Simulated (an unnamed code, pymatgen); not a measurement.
# Powder indexing, worked

The list is the powder pattern of one crystalline phase, taken with X-rays of λ = 0.5 Å. Its formula is CsZn4As2P. Its calculated density is 5.13 g/cm³.

Simulated with pymatgen: kinematic powder X-ray diffraction, neutral independent atoms without anomalous dispersion, Lorentz-polarisation factor of an unpolarised beam without monochromator; isotropic B of 1.05 Å² (Cs), 1.16 Å² (As), 1.6 Å² (Zn) and 1.59 Å² (P). Listed are lines of intensity 0.1 or more between 1° and 17°, the first 20.

| 2θ (°) | I |
| --- | --- |
| 2.702 | 10.3 |
| 5.406 | 2.8 |
| 7.354 | 8.3 |
| 8.113 | 25.9 |
| 8.721 | 100.0 |
| 9.676 | 0.4 |
| 10.048 | 64.2 |
| 10.618 | 18.9 |
| 10.825 | 0.2 |
| 11.090 | 4.2 |
| 12.640 | 20.9 |
| 12.814 | 0.5 |
| 13.542 | 4.9 |
| 13.700 | 53.2 |
| 13.966 | 0.5 |
| 14.538 | 68.5 |
| 14.738 | 0.9 |
| 15.565 | 2.4 |
| 15.942 | 15.0 |
| 16.263 | 33.2 |

Q: What are the crystal system, the lattice parameters and the possible space groups?

The lines index on tetragonal axes, where 1/d² = (h² + k²)/a² + l²/c². Least squares over the listed lines gives 1/a² = 0.056902 and 1/c² = 0.008897 Å⁻².

| 2θ (°) | 1/d² obs | hkl | 1/d² calc |
| --- | --- | --- | --- |
| 2.702 | 0.00889 | 001 | 0.00890 |
| 5.406 | 0.03558 | 002 | 0.03559 |
| 7.354 | 0.06581 | 101 | 0.06580 |
| 8.113 | 0.08007 | 003 | 0.08007 |
| 8.721 | 0.09249 | 102 | 0.09249 |
| 9.676 | 0.11381 | 110 | 0.11380 |
| 10.048 | 0.12270 | 111 | 0.12270 |
| 10.618 | 0.13698 | 103 | 0.13697 |
| 10.825 | 0.14236 | 004 | 0.14235 |
| 11.090 | 0.14939 | 112 | 0.14939 |
| 12.640 | 0.19389 | 113 | 0.19387 |
| 12.814 | 0.19924 | 104 | 0.19925 |
| 13.542 | 0.22241 | 005 | 0.22242 |
| 13.700 | 0.22761 | 200 | 0.22761 |
| 13.966 | 0.23649 | 201 | 0.23651 |
| 14.538 | 0.25615 | 114 | 0.25615 |
| 14.738 | 0.26321 | 202 | 0.26320 |
| 15.565 | 0.29339 | 211 | 0.29341 |
| 15.942 | 0.30768 | 203 | 0.30768 |
| 16.263 | 0.32011 | 212 | 0.32010 |

Cell: a = 4.1921 Å, c = 10.6020 Å; volume 186.3 Å³.

In the true structure no condition holds for general hkl: the lattice is primitive. The space group sets no further condition on zones or rows. Absences alone leave P4, P-4, P4/m, P422, P4mm, P-42m, P-4m2 and P4/mmm; intensities must choose among them. The listed lines don't settle it: they also obey conditions that the true group lacks (for one, hk0: h+k=2n), since the lines that break them are weak, overlapped or out of range. Groups such as P4/n, P4/nmm, P42_12 and P-42_1m, each with conditions of its own, can't be excluded from this list.

Z = ρV/(1.6605 M) = 5.13 × 186.3/(1.6605 × 575.36) = 1.00, so Z = 1.

The pattern was computed from this structure, CsZn4As2P, P4/mmm (no. 123):

| site | atom | x | y | z |
| --- | --- | --- | --- | --- |
| 1b | Cs | 0 | 0 | 1/2 |
| 2h | As | 1/2 | 1/2 | 0.7235 |
| 4i | Zn | 1/2 | 0 | 0.8541 |
| 1a | P | 0 | 0 | 0 |

The structure is made up (other elements in a known structure type) and was relaxed with DFT (PBE) in that symmetry; it need not be stable.

What the underlying runs cost (CsZn4As2P), all on 4 threads of AMD EPYC 7R32 (Zen 2), shared host:

| program | run | level | atoms | k-mesh | cutoff | wall time |
| --- | --- | --- | --- | --- | --- | --- |
| pymatgen | X-ray powder pattern | – | – | – | – | 2.3 s |
| unnamed code | cell relaxation | PBE | 8 | 6×6×3 | 420 eV | 19 s |

[A formula made up here can match a known compound.]
